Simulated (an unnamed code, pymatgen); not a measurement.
# Indexing a powder pattern

The list is the powder pattern of one crystalline phase, taken with neutrons of λ = 1.594 Å. Its formula is Ag2H2Pd. Its calculated density is 9.83 g/cm³.

Simulated with pymatgen: kinematic powder neutron diffraction, constant wavelength, bound coherent scattering lengths of natural elements, Lorentz factor 1/(sin² θ cos θ), nuclear scattering alone; isotropic B of 0.44 Å² (Ag), 0.4 Å² (Pd) and 0.84 Å² (H). Listed are lines of intensity 2 or more between 0° and 90°.

```tsv
2θ (°)	I
16.599	2.9
30.522	5.5
38.913	100.0
41.952	7.7
51.320	2.8
60.829	4.1
68.366	7.2
68.814	4.9
69.583	2.3
74.603	64.2
83.547	5.6
88.394	21.2
```

Find the lattice, the cell and the symmetry.

The lines index on tetragonal axes, where 1/d² = (h² + k²)/a² + l²/c². Least squares over the listed lines gives 1/a² = 0.100869 and 1/c² = 0.008200 Å⁻².

```
2θ (°)  1/d² obs  hkl  1/d² calc
16.599   0.03280  002    0.03280
30.522   0.10907  101    0.10907
38.913   0.17467  103    0.17467
41.952   0.20174  110    0.20174
51.320   0.29520  006    0.29520
60.829   0.40348  200    0.40348
68.366   0.49694  116    0.49694
68.814   0.50267  107    0.50267
69.583   0.51255  211    0.51255
74.603   0.57815  213    0.57815
83.547   0.69868  206    0.69868
88.394   0.76508  109    0.76508
```

Cell: a = 3.1486 Å, c = 11.0431 Å; volume 109.5 Å³.

All indices obey h+k+l=2n, so the lattice is body-centred (I). The space group sets no further condition on zones or rows. Absences alone leave I4, I-4, I4/m, I422, I4mm, I-4m2, I-42m and I4/mmm; intensities must choose among them.

Z = ρV/(1.6605 M) = 9.83 × 109.5/(1.6605 × 324.17) = 2.00, so Z = 2.

The structure behind the pattern is Ag₂H₂Pd in I4/mmm (no. 139):

```csv
site,atom,x,y,z
4e,Ag,0,0,0.3406
2a,Pd,0,0,0
4e,H,0,0,0.1548
```

The structure is made up (other elements in a known structure type) and was relaxed with DFT (PBEsol) in that symmetry; it need not be stable.

Wall times of the underlying runs (Ag2H2Pd), all on 4 threads of Intel Xeon Platinum 8488C (Sapphire Rapids), shared host:

| program | run | level | atoms | k-mesh | cutoff | wall time |
| --- | --- | --- | --- | --- | --- | --- |
| pymatgen | neutron powder pattern | – | – | – | – | 1.4 s |
| unnamed code | cell relaxation | PBEsol | 5 | 12×12×12 | 420 eV | 28 s |

[Logs are printed without paths, hosts, clocks, repeated set-up lines and the standing remarks that a program may print on its own settings, such as how far it seeks lower states.]

[A formula made up here can match a known compound.]
